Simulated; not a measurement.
# Calculated records

**Random rutile alloy of IrO2 and SiO2 (96 atoms): geometry optimisation**

The cell holds 96 atoms: 16 Si, 64 O and 16 Ir. Its edges and angles: a = 8.677 Å, b = 8.677 Å, c = 11.638 Å, α = 90.0°, β = 90.0°, γ = 90.0°. It derives from IrO2 (rutile) and SiO2, repeated 2×2×4. rutile IrO2, 2 x 2 x 4 conventional cells, 16 of 32 Ir sites given to Si at random (x = 0.500), lattice by Vegard's rule (cell 4.338, 4.338, 2.909, 90, 90, 90); every coordinate displaced by a Gaussian of 0.07 A; then relaxed.

| Property | Result |
| --- | --- |
| method | Kohn-Sham DFT, PBE, PAW (set soft_2), plane waves |
| program | unnamed code |
| settings of one run | cutoff 420 eV, 2×2×1 k-mesh, Fermi-Dirac occupations, smearing width 0.05 eV, threads 4, repeats 1×1×1 |
| cost | 3 runs, 7.5 min in all on 4 threads of Arm Neoverse V1, shared host (the runs of this entry) |
| notes | This run has no spin polarisation, although Ir can carry a moment. The host structure and its lattice constant were typed by rule, without a check against the phase diagram. The main run has no spin polarisation, so moments on Ir can’t form in it, and no Hubbard term. Spin–orbit coupling is left out, which matters for the levels of the heavy elements. |
| energy change in the relaxation | -375.2 meV/atom |
| r.m.s. displacement | 0.1868 Å |
| largest displacement | 0.369 Å |
| free energy per atom | -2473.4101 eV/atom |
| density | 8.62 g/cm³ |
| pressure | 12.27 GPa |
| r.m.s. force component | 0.00333 eV/Å |
| wall time of the 3 DFT runs | 7.5 min |

Relaxation lowers the energy by 375 meV/atom and moves atoms by 0.19 Å r.m.s.; the r.m.s. force component goes from 3.4 to 0.0033 eV/Å. By the final cutoffs 0 of 191 bonded pairs parted and 1 joined. From the first step to the last the energy fell by 36.017 eV, and the largest move was 0.37 Å (O23).

[Hosts, paths, dates, database ids (printed as entryN), source tags and the programs' standing remarks are cut or masked in the printed files.]
